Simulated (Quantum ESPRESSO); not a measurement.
# Carriers in Zn4Se3S (ordered alloy, x = 0.75, cubic ordering, run in its primitive cell, cell built by hand), part 3 of 7

How do electrons and holes move in Zn4Se3S (ordered alloy, x = 0.75, cubic ordering, run in its primitive cell, cell built by hand)? Find the band edges, their curvature and the transport coefficients against doping.

Quantum ESPRESSO 7.5; DFT PBEsol, scalar-relativistic, plane waves, GBRV ultrasoft pseudopotentials.

So far, gap on the ground-state mesh (eV): step 2 (a first look on a coarse mesh) 1.35; step 3 (relaxing cell and atoms, occupations fixed, SCF threshold …) 1.40. The relaxed cell has a = 5.558 Å (conventional setting).

The structure was built from a prototype and need not be the compound's stable phase.

### 4. Ground state

The self-consistent density of the unstrained cell, on which its band runs build.

File scf.in:

```
 &control
    calculation='scf',
    prefix='x',
    outdir='./tmp',
    pseudo_dir='./pseudo',
    tprnfor=.true.,
    tstress=.true.,
 /
 &system
    ibrav=0,
    nat=8,
    ntyp=3,
    ecutwfc=45.0,
    ecutrho=270.0,
    occupations='fixed',
    nbnd=54,
 /
 &electrons
    conv_thr=1.0d-12,
    mixing_beta=0.7,
    electron_maxstep=100,
 /
ATOMIC_SPECIES
 Se     78.9710  Se.upf
 S      32.0600  S.upf
 Zn     65.3800  Zn.upf
CELL_PARAMETERS angstrom
     5.558267475    0.000000000    0.000000000
     0.000000000    5.558267475    0.000000000
     0.000000000    0.000000000    5.558267475
ATOMIC_POSITIONS crystal
 Se     0.000000000   0.000000000   0.500000000
 Se     0.000000000   0.500000000   0.000000000
 Se     0.500000000   0.000000000   0.000000000
 S      0.500000000   0.500000000   0.500000000
 Zn     0.256778523   0.256778523   0.743221477
 Zn     0.256778523   0.743221477   0.256778523
 Zn     0.743221477   0.256778523   0.256778523
 Zn     0.743221477   0.743221477   0.743221477
K_POINTS automatic
 4 4 4 0 0 0
```

Command:

```bash
$ OMP_NUM_THREADS=1 mpirun -n 4 pw.x -nk 4 -in scf.in > scf.out
```

Log:

```text
[banner, memory and clock lines left out]
Program PWSCF v.7.5

     Message from routine setup:
     using ibrav=0 with symmetry is DISCOURAGED, use correct ibrav instead

     G-vector sticks info

     bravais-lattice index     =            0
     lattice parameter (alat)  =      10.5036  a.u.
     unit-cell volume          =    1158.8172 (a.u.)^3
     number of atoms/cell      =            8
     number of atomic types    =            3
     number of electrons       =       104.00
     number of Kohn-Sham states=           54
     kinetic-energy cutoff     =      45.0000  Ry
     charge density cutoff     =     270.0000  Ry
     scf convergence threshold =      1.0E-12
     mixing beta               =       0.7000
     number of iterations used =            8  plain     mixing
     Exchange-correlation= SLA  PW   PSX  PSC
                           (   1   4  10   8   0   0   0)

     celldm(1)=  10.503603  celldm(2)=   0.000000  celldm(3)=   0.000000
     celldm(4)=   0.000000  celldm(5)=   0.000000  celldm(6)=   0.000000

     crystal axes: (cart. coord. in units of alat)
               a(1) = (   1.000000   0.000000   0.000000 )
               a(2) = (   0.000000   1.000000   0.000000 )
               a(3) = (   0.000000   0.000000   1.000000 )

     reciprocal axes: (cart. coord. in units 2 pi/alat)
               b(1) = (  1.000000  0.000000  0.000000 )
               b(2) = (  0.000000  1.000000  0.000000 )
               b(3) = (  0.000000  0.000000  1.000000 )

     PseudoPot. # 1 for Se read from file:
     ./pseudo/Se.upf
     Pseudo is Ultrasoft + core correction, Zval =  6.0
     Using radial grid of  877 points,  6 beta functions with:
                l(1) =   0
                l(2) =   0
                l(3) =   1
                l(4) =   1
                l(5) =   2
                l(6) =   2
     Q(r) pseudized with  8 coefficients,  rinner =    1.300   1.300   1.300
                                                       1.300   1.300

     PseudoPot. # 2 for S  read from file:
     ./pseudo/S.upf
     Pseudo is Ultrasoft + core correction, Zval =  6.0
     Using radial grid of  907 points,  6 beta functions with:
                l(1) =   0
                l(2) =   0
                l(3) =   1
                l(4) =   1
                l(5) =   2
                l(6) =   2
     Q(r) pseudized with  8 coefficients,  rinner =    1.300   1.300   1.300
                                                       1.300   1.300

     PseudoPot. # 3 for Zn read from file:
     ./pseudo/Zn.upf
     Pseudo is Ultrasoft, Zval = 20.0
     Using radial grid of  943 points,  6 beta functions with:
                l(1) =   0
                l(2) =   0
                l(3) =   1
                l(4) =   1
                l(5) =   2
                l(6) =   2
     Q(r) pseudized with  8 coefficients,  rinner =    1.100   1.100   1.100
                                                       1.100   1.100

     atomic species   valence    mass     pseudopotential
     Se                6.00    78.97100     Se( 1.00)
     S                 6.00    32.06000     S ( 1.00)
     Zn               20.00    65.38000     Zn( 1.00)

     24 Sym. Ops. (no inversion) found

   Cartesian axes

     site n.     atom                  positions (alat units)
         1        Se     tau(   1) = (   0.0000000   0.0000000   0.5000000  )
         2        Se     tau(   2) = (   0.0000000   0.5000000   0.0000000  )
         3        Se     tau(   3) = (   0.5000000   0.0000000   0.0000000  )
         4        S      tau(   4) = (   0.5000000   0.5000000   0.5000000  )
         5        Zn     tau(   5) = (   0.2567785   0.2567785   0.7432215  )
         6        Zn     tau(   6) = (   0.2567785   0.7432215   0.2567785  )
         7        Zn     tau(   7) = (   0.7432215   0.2567785   0.2567785  )
         8        Zn     tau(   8) = (   0.7432215   0.7432215   0.7432215  )

     number of k points=    10
                       cart. coord. in units 2pi/alat
        k(    1) = (   0.0000000   0.0000000   0.0000000), wk =   0.0312500
        k(    2) = (   0.0000000   0.0000000   0.2500000), wk =   0.1875000
        k(    3) = (   0.0000000   0.0000000  -0.5000000), wk =   0.0937500
        k(    4) = (   0.0000000   0.2500000   0.2500000), wk =   0.3750000
        k(    5) = (   0.0000000   0.2500000  -0.5000000), wk =   0.3750000
        k(    6) = (   0.0000000  -0.5000000  -0.5000000), wk =   0.0937500
        k(    7) = (   0.2500000   0.2500000   0.2500000), wk =   0.2500000
        k(    8) = (   0.2500000   0.2500000  -0.5000000), wk =   0.3750000
        k(    9) = (   0.2500000  -0.5000000  -0.5000000), wk =   0.1875000
        k(   10) = (  -0.5000000  -0.5000000  -0.5000000), wk =   0.0312500

     Dense  grid:    86791 G-vectors     FFT dimensions: (  60,  60,  60)

     Smooth grid:    47257 G-vectors     FFT dimensions: (  45,  45,  45)

     Initial potential from superposition of free atoms

     starting charge     103.9992, renormalised to     104.0000
     Starting wfcs are   68 randomized atomic wfcs

     per-process dynamical memory:    79.7 Mb

     Self-consistent Calculation

     iteration #  1     ecut=    45.00 Ry     beta= 0.70
     Davidson diagonalization with overlap
     ethr =  1.00E-02,  avg # of iterations =  2.1

     Threshold (ethr) on eigenvalues was too large:
     Diagonalizing with lowered threshold

     Davidson diagonalization with overlap
     ethr =  3.02E-04,  avg # of iterations =  2.8

     total energy              =   -1999.16129035 Ry
     estimated scf accuracy    <       0.31379641 Ry

     iteration #  2     ecut=    45.00 Ry     beta= 0.70
     Davidson diagonalization with overlap
     ethr =  3.02E-04,  avg # of iterations =  3.0

     total energy              =   -1999.22980809 Ry
     estimated scf accuracy    <       0.30025924 Ry

     iteration #  3     ecut=    45.00 Ry     beta= 0.70
     Davidson diagonalization with overlap
     ethr =  2.89E-04,  avg # of iterations =  2.0

     total energy              =   -1999.29537635 Ry
     estimated scf accuracy    <       0.00667262 Ry

     iteration #  4     ecut=    45.00 Ry     beta= 0.70
     Davidson diagonalization with overlap
     ethr =  6.42E-06,  avg # of iterations =  5.8

     total energy              =   -1999.29685552 Ry
     estimated scf accuracy    <       0.00051772 Ry

     iteration #  5     ecut=    45.00 Ry     beta= 0.70
     Davidson diagonalization with overlap
     ethr =  4.98E-07,  avg # of iterations =  4.8

     total energy              =   -1999.29694214 Ry
     estimated scf accuracy    <       0.00002369 Ry

     iteration #  6     ecut=    45.00 Ry     beta= 0.70
     Davidson diagonalization with overlap
     ethr =  2.28E-08,  avg # of iterations =  7.0

     total energy              =   -1999.29696024 Ry
     estimated scf accuracy    <       0.00000166 Ry

     iteration #  7     ecut=    45.00 Ry     beta= 0.70
     Davidson diagonalization with overlap
     ethr =  1.59E-09,  avg # of iterations =  4.0

     total energy              =   -1999.29696077 Ry
     estimated scf accuracy    <       0.00000026 Ry

     iteration #  8     ecut=    45.00 Ry     beta= 0.70
     Davidson diagonalization with overlap
     ethr =  2.45E-10,  avg # of iterations =  4.3

     total energy              =   -1999.29696089 Ry
     estimated scf accuracy    <       0.00000014 Ry

     iteration #  9     ecut=    45.00 Ry     beta= 0.70
     Davidson diagonalization with overlap
     ethr =  1.39E-10,  avg # of iterations =  2.0

     total energy              =   -1999.29696092 Ry
     estimated scf accuracy    <          5.5E-09 Ry

     iteration # 10     ecut=    45.00 Ry     beta= 0.70
     Davidson diagonalization with overlap
     ethr =  5.28E-12,  avg # of iterations =  7.5

     total energy              =   -1999.29696093 Ry
     estimated scf accuracy    <          6.4E-10 Ry

     iteration # 11     ecut=    45.00 Ry     beta= 0.70
     Davidson diagonalization with overlap
     ethr =  6.18E-13,  avg # of iterations =  4.1

     total energy              =   -1999.29696093 Ry
     estimated scf accuracy    <          4.7E-11 Ry

     iteration # 12     ecut=    45.00 Ry     beta= 0.70
     Davidson diagonalization with overlap
     ethr =  1.00E-13,  avg # of iterations =  3.6

     total energy              =   -1999.29696093 Ry
     estimated scf accuracy    <          7.6E-12 Ry

     iteration # 13     ecut=    45.00 Ry     beta= 0.70
     Davidson diagonalization with overlap
     ethr =  1.00E-13,  avg # of iterations =  1.0

     End of self-consistent calculation

          k = 0.0000 0.0000 0.0000 (  5887 PWs)   bands (ev):

  -118.2480-118.2480-118.2480-118.2480 -72.5803 -72.5803 -72.5801 -72.5801
   -72.5801 -72.5800 -72.5800 -72.5800 -72.5685 -72.5684 -72.5684 -72.5684
    -6.7644  -5.6266  -5.5703  -5.5703   0.0090   0.0090   0.0090   0.0635
     0.0635   0.0635   0.3261   0.3261   0.3261   0.3422   0.3422   0.3422
     0.4657   0.4657   0.5248   0.5248   0.5248   0.6453   0.6453   0.6873
     1.7958   1.7958   1.7958   4.2150   4.2150   4.2150   4.4562   4.4562
     4.4562   6.6719   6.6719   6.6719   8.0714   9.4100

          k = 0.0000 0.0000 0.2500 (  5918 PWs)   bands (ev):

  -118.2480-118.2480-118.2480-118.2480 -72.5803 -72.5803 -72.5802 -72.5802
   -72.5802 -72.5801 -72.5800 -72.5800 -72.5686 -72.5685 -72.5684 -72.5684
    -6.6168  -5.7941  -5.6022  -5.5672  -0.0033   0.0467   0.0572   0.0572
     0.1085   0.1085   0.2803   0.2803   0.2928   0.3151   0.3544   0.3544
     0.4511   0.4741   0.5024   0.5024   0.5026   0.5165   0.7287   0.7450
     1.8111   1.8111   2.4433   3.9639   4.0097   4.0097   4.1379   4.6257
     4.6257   5.3824   6.2298   6.2298   9.4404   9.7852

          k = 0.0000 0.0000-0.5000 (  5910 PWs)   bands (ev):

  -118.2480-118.2480-118.2480-118.2480 -72.5802 -72.5802 -72.5802 -72.5802
   -72.5801 -72.5801 -72.5801 -72.5801 -72.5685 -72.5685 -72.5684 -72.5684
    -6.2387  -6.2233  -5.6016  -5.5641  -0.0170   0.0266   0.1281   0.1281
     0.1674   0.1674   0.1915   0.1915   0.2684   0.2941   0.4243   0.4255
     0.4255   0.4318   0.4318   0.4432   0.4898   0.5007   0.8084   0.8119
     1.8305   1.8305   3.5396   3.7418   3.7418   3.7649   3.8586   3.9943
     5.1767   5.1767   5.5141   5.5141  10.5256  10.5467

          k = 0.0000 0.2500 0.2500 (  5914 PWs)   bands (ev):

  -118.2480-118.2480-118.2480-118.2480 -72.5803 -72.5803 -72.5802 -72.5802
   -72.5801 -72.5801 -72.5800 -72.5800 -72.5685 -72.5685 -72.5684 -72.5684
[...]
4.7179   4.7833   5.7445   6.4619   9.8158  10.2249

          k = 0.0000 0.2500-0.5000 (  5900 PWs)   bands (ev):

  -118.2480-118.2480-118.2480-118.2480 -72.5802 -72.5802 -72.5802 -72.5801
[...]
4.8341   4.9775   5.6055   5.8156  10.7981  10.9877

          k = 0.0000-0.5000-0.5000 (  5912 PWs)   bands (ev):

  -118.2480-118.2480-118.2480-118.2480 -72.5802 -72.5802 -72.5802 -72.5802
[...]
5.5122   5.5122   5.8053   5.9508  10.8014  10.8040

          k = 0.2500 0.2500 0.2500 (  5902 PWs)   bands (ev):

  -118.2480-118.2480-118.2480-118.2480 -72.5802 -72.5802 -72.5802 -72.5801
[...]
4.8900   5.0923   6.1877   6.1877   9.4996  10.3876

          k = 0.2500 0.2500-0.5000 (  5904 PWs)   bands (ev):

  -118.2480-118.2480-118.2480-118.2480 -72.5802 -72.5802 -72.5802 -72.5801
[...]
5.3861   5.4339   5.5508   5.7135  10.1048  10.2480

          k = 0.2500-0.5000-0.5000 (  5940 PWs)   bands (ev):

  -118.2480-118.2480-118.2480-118.2480 -72.5803 -72.5803 -72.5803 -72.5801
[...]
0.1572   0.1661   0.1715   0.1948   0.3871   0.3871   0.3989   0.4182
     0.4688   0.4715   0.4715   0.4722   0.5206   0.5206   0.5350   0.5534
     1.6886   1.6903   1.6903   1.8985   4.6657   4.8932   4.8932   5.1223
     5.5578   5.5578   5.8371   5.9701   9.9326  10.2273

          k =-0.5000-0.5000-0.5000 (  5904 PWs)   bands (ev):

  -118.2480-118.2480-118.2480-118.2480 -72.5803 -72.5803 -72.5803 -72.5800
   -72.5800 -72.5800 -72.5800 -72.5800 -72.5686 -72.5684 -72.5684 -72.5684
    -5.9254  -5.8741  -5.8741  -5.8741   0.1043   0.1043   0.1043   0.1538
     0.1538   0.1538   0.1711   0.1711   0.4870   0.4870   0.4870   0.4888
     0.4888   0.4897   0.4897   0.4897   0.6304   0.6304   0.6304   0.6737
     1.1264   1.1264   1.1264   1.3922   5.4377   5.4377   5.4377   5.8703
     5.8703   5.8703   5.9891   5.9891   9.1261   9.3667

     highest occupied, lowest unoccupied level (ev):     6.6719    8.0714

!    total energy              =   -1999.29696093 Ry
     estimated scf accuracy    <          9.6E-13 Ry

     The total energy is the sum of the following terms:
     one-electron contribution =   -1855.43274884 Ry
     hartree contribution      =     953.58579982 Ry
     xc contribution           =    -263.72397720 Ry
     ewald contribution        =    -833.72603471 Ry

     convergence has been achieved in  13 iterations

     Forces acting on atoms (cartesian axes, Ry/au):

     atom    1 type  1   force =     0.00000000    0.00000000    0.00000000
     atom    2 type  1   force =     0.00000000    0.00000000    0.00000000
     atom    3 type  1   force =     0.00000000    0.00000000    0.00000000
     atom    4 type  2   force =     0.00000000    0.00000000    0.00000000
     atom    5 type  3   force =    -0.00000119   -0.00000119    0.00000119
     atom    6 type  3   force =    -0.00000119    0.00000119   -0.00000119
     atom    7 type  3   force =     0.00000119   -0.00000119   -0.00000119
     atom    8 type  3   force =     0.00000119    0.00000119    0.00000119

     Total force =     0.000004     Total SCF correction =     0.000000

     Computing stress (Cartesian axis) and pressure

          total   stress  (Ry/bohr**3)                   (kbar)     P=        0.30
   0.00000206   0.00000000   0.00000000            0.30        0.00        0.00
   0.00000000   0.00000206   0.00000000            0.00        0.30        0.00
   0.00000000   0.00000000   0.00000206            0.00        0.00        0.30

     XML data file, charge density, pseudopotentials, collected wavefunctions
```

The job ended after 49 s (4 MPI ranks of Arm Neoverse V1, shared host; peak memory 0.2 GiB).

This step gave:

| Item | Value |
| --- | --- |
| pressure | 0.03 GPa |

At this level the gap is 1.40 eV on the k-mesh of the self-consistent run, which can miss the band edges.

[end of part 3 of 7]

[Launcher and loader lines and one remark on files are left out of these logs.]

[Logs are printed without paths, hosts, clocks, repeated set-up lines and the standing remarks that a program may print on its own settings, such as how far it seeks lower states.]

[Hosts, paths, dates, database ids (printed as entryN), source tags and the programs' standing remarks are cut or masked in the printed files.]
